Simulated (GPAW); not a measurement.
Planning a run of GPAW 26.7.0 on SnSe2 (1T monolayer). The input:

```python
import json
import numpy as np
from gpaw.mpi import world
from gpaw.response.g0w0 import G0W0

gw = G0W0('full.gpw',
    filename='gw',
    kpts=[0, 1, 9],
    bands=(11, 15),
    ecut=48,
    nbands=130,
    truncation='2D',
    integrate_gamma='sphere',
    q0_correction=True,
    frequencies={'type': 'nonlinear', 'domega0': 0.15, 'omega2': 15.0},
    eta=0.1,
    nblocksmax=True)
gw.calculate()
res = {mode: {k: v for k, v in r.items() if k != 'sigma_eskwn'}
       for mode, r in gw.all_results.items()}

if world.rank == 0:
    with open('result.json', 'w') as f:
        json.dump(res, f, default=lambda x: x.tolist())
```

```sh
mpirun -n 4 gpaw python run.py
```

The stored states that it reads are on a 9×9×1 mesh. The cell holds 3 atoms: 1 Sn and 2 Se. Cell: a = 3.767 Å, b = 3.767 Å, c = 14.100 Å, α = 90.0°, β = 90.0°, γ = 120.0°. Vacuum lies along c.

**Question.** Estimate wall time and host memory on 4 MPI ranks of Arm Neoverse V1, shared host.

It took 2.5 min; on shared hardware allow 75 s to 5 min. Peak host memory was 2.1 GiB.

The screening grows as filled bands × empty bands × pairs of k points, times the square of the screening basis for the matrix.

[Paths, hosts, dates, memory and timing lines, banners, echoed tables and standing remarks are left out of the program output.]

[Logs are printed without paths, hosts, clocks, repeated set-up lines and the standing remarks that a program may print on its own settings, such as how far it seeks lower states.]

[Runs of the session that timed out or met a known fault of the program may be left out.]

[Hosts, paths, dates, database ids (printed as entryN), source tags and the programs' standing remarks are cut or masked in the printed files.]
